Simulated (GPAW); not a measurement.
**STM contrast on In2Te2 monolayer**

Aim: Tersoff-Hamann images of In2Te2 monolayer at several biases.

Main program and level: GPAW 26.7.0; GPAW, PAW setups; layer in a repeated cell with vacuum, relaxation of atoms and in-plane cell, in the first sound run; inputs show where later runs differ.

**1. Starting point**

The cell holds 4 atoms: 2 Te and 2 In. Its edges and angles: a = 4.415 Å, b = 4.415 Å, c = 21.299 Å, α = 90.0°, β = 90.0°, γ = 120.0°. Vacuum lies along c.

**2. Relaxing the atoms**

The atoms are relaxed first, since the surface dipole, and with it the work function, follows the positions of the outer layers.

Contents of run.py:

```python
import json
import numpy as np
from ase import Atoms
from ase.filters import FrechetCellFilter
from ase.optimize import BFGS
from gpaw import GPAW, PW

slab = Atoms(
    ['Te', 'In', 'In', 'Te'],
    positions=[
        [-0.00000, 2.54889, 8.00000],
        [0.00000, 0.00000, 9.22967],
        [0.00000, 0.00000, 12.06967],
        [-0.00000, 2.54889, 13.29933]],
    cell=[[4.4148, 0.0, 0.0], [-2.2074, 3.82333, 0.0], [0.0, 0.0, 21.2993]],
    pbc=[True, True, True])

slab.calc = GPAW(mode=PW(600), xc='PBE', kpts={'size': (9, 9, 1), 'gamma': True},
                 occupations={'name': 'fermi-dirac', 'width': 0.05}, nbands='160%',
                 convergence={'density': 1e-05}, maxiter=200,
                 symmetry={'tolerance': 1e-3}, txt='slab.txt')
result = {}
# The in-plane cell is free; stress needs a cell that repeats along all three vectors
path = []
opt = BFGS(FrechetCellFilter(slab, mask=[1, 1, 0, 0, 0, 1]), maxstep=0.2)
opt.attach(lambda: path.append((slab.get_potential_energy(), slab.positions.tolist(), slab.get_forces().tolist())))
result['relaxed'] = bool(opt.run(fmax=0.02, steps=45))
result['path'] = path
result['cell'] = slab.cell.tolist()
print('in-plane lattice', slab.cell.cellpar().round(4)[[0, 1, 5]])
energy = slab.get_potential_energy()
fermi = slab.calc.get_fermi_level()
v = slab.calc.get_electrostatic_potential().mean((0, 1)) - fermi
n = slab.calc.get_pseudo_density().mean((0, 1))
L = slab.cell[2, 2]
z = np.arange(len(v)) * L / len(v)
low, high = slab.positions[:, 2].min(), slab.positions[:, 2].max()
below, above = np.interp([low - 5.8, high + 5.8], z, v)
slopes = [np.interp(x, z, np.gradient(v, z)) for x in (low - 5.8, high + 5.8)]
eps = np.array([[slab.calc.get_eigenvalues(k, s) for k in range(len(slab.calc.get_ibz_k_points()))]
                for s in range(slab.calc.get_number_of_spins())]) - fermi
top, bottom = eps[eps < 0].max(), eps[eps > 0].min()
dipole = slab.get_dipole_moment()[2]
print(f'energy {energy:.4f} eV, Fermi level {fermi:.4f} eV, dipole {dipole:.5f} e A')
print(f'potential 5.8 A off the faces, from the Fermi level: lower {below:.4f} eV, upper {above:.4f} eV')
print(f'slope of the potential there: lower {slopes[0]:.5f}, upper {slopes[1]:.5f} eV/A')
print(f'nearest levels on the mesh: {top:.4f} and {bottom:.4f} eV')
print('magnetic moment', round(slab.get_magnetic_moment(), 3))
result.update(energy=energy, fermi=fermi, dipole=dipole, below=below, above=above, slopes=slopes, edges=[top, bottom],
              z=z.tolist(), v=v.tolist(), n=n.tolist(), positions=slab.positions.tolist(),
              forces=slab.get_forces(apply_constraint=False).tolist(), moments=slab.get_magnetic_moments().tolist())
json.dump(result, open('result.json', 'w'))
```

Launch:

```sh
OMP_NUM_THREADS=1 OPENBLAS_NUM_THREADS=1 python run.py
```

What it wrote:

```text
Step          Energy          fmax
BFGS:    0      -13.272230        0.700777
BFGS:    1      -13.296826        0.527101
BFGS:    2      -13.333263        0.178919
BFGS:    3      -13.335015        0.173733
BFGS:    4      -13.357545        0.111813
BFGS:    5      -13.358075        0.094095
BFGS:    6      -13.358630        0.070474
BFGS:    7      -13.359426        0.081272
BFGS:    8      -13.360150        0.057582
BFGS:    9      -13.360424        0.017347
in-plane lattice [  4.3659   4.3659 120.    ]
energy -13.3604 eV, Fermi level -0.9233 eV, dipole -0.00010 e A
potential 5.8 A off the faces, from the Fermi level: lower 4.6764 eV, upper 4.6753 eV
slope of the potential there: lower 0.00031, upper 0.00023 eV/A
nearest levels on the mesh: -0.7463 and 0.6367 eV
magnetic moment 0.0
```

Run time: 13 min. Hardware: 1 thread of Arm Neoverse V1, shared host; peak memory 0.51 GiB.

Numbers from this step:

```
dipole along the normal                    : -9.90e-5 e·Å
levels nearest the Fermi level on the mesh : -0.7463, 0.6367 eV from the Fermi level
```

The electrostatic potential energy of an electron (without an applied field's), less the Fermi level, planar mean by z:

z (Å), electrostatic potential energy of an electron (without an applied field's), less the Fermi level, planar mean (eV) and a bar from the least value:
```
      0.0        4.7 ##############################
      0.5        4.7 ##############################
      1.0        4.7 ##############################
      1.5        4.7 ##############################
      2.0        4.7 ##############################
      2.5        4.7 ##############################
      3.0        4.7 ##############################
      3.5        4.7 ##############################
      4.0        4.7 ##############################
      4.5        4.7 ##############################
      5.0        4.7 ##############################
      5.5        4.6 ##############################
      6.0        4.4 ##############################
      6.5        3.6 ############################
      7.0        0.7 #######################
      7.5       -7.8 ########
      8.0      -12.5 
      8.5       -6.5 ###########
      9.0       -9.4 ######
      9.5       -8.0 ########
     10.0       -0.4 #####################
     10.5        2.3 ##########################
     11.0        1.7 #########################
     11.5       -3.0 #################
     12.0      -10.4 ####
     12.5       -7.2 #########
     13.0       -8.4 #######
     13.5      -12.7 
     14.0       -3.6 ################
     14.5        2.3 ##########################
     15.0        4.1 #############################
     15.5        4.5 ##############################
     16.0        4.6 ##############################
     16.5        4.7 ##############################
     17.0        4.7 ##############################
     17.5        4.7 ##############################
     18.0        4.7 ##############################
     18.5        4.7 ##############################
     19.0        4.7 ##############################
     19.5        4.7 ##############################
     20.0        4.7 ##############################
     20.5        4.7 ##############################
     21.0        4.7 ##############################
```

The pseudo valence density, planar mean oscillates, so the rows of the table below give means over windows of 1.87 Å about each position, cut where the curve ends. Its maxima inside the range that stand out by 2 % of the span (Å: e/Å³): 7.3: 0.204, 9.2: 0.849, 12.1: 0.849, 14.0: 0.204. Its minima: 7.8: 0.0898, 10.7: 0.0667, 13.5: 0.0898.

Pseudo valence density, planar mean against z; means over each step:

z (Å), pseudo valence density, planar mean (e/Å³) and a bar:
```
     2.81      0.000 
     4.68      0.001 
     6.54      0.077 #####
     8.42      0.368 ########################
    10.29      0.196 #############
    12.16      0.456 ##############################
    14.03      0.129 ########
    15.90      0.006 
    17.77      0.000
```

The relaxation lowered the energy of the cell by 0.0882 eV (energies extrapolated to zero smearing; the optimiser's log prints free energies). The largest force left on a free atom is 0.017 eV/Å.

(Continued in part 2 of 2.)

[Logs are printed without paths, hosts, clocks, repeated set-up lines and the standing remarks that a program may print on its own settings, such as how far it seeks lower states.]

[Hosts, paths, dates, database ids (printed as entryN), source tags and the programs' standing remarks are cut or masked in the printed files.]
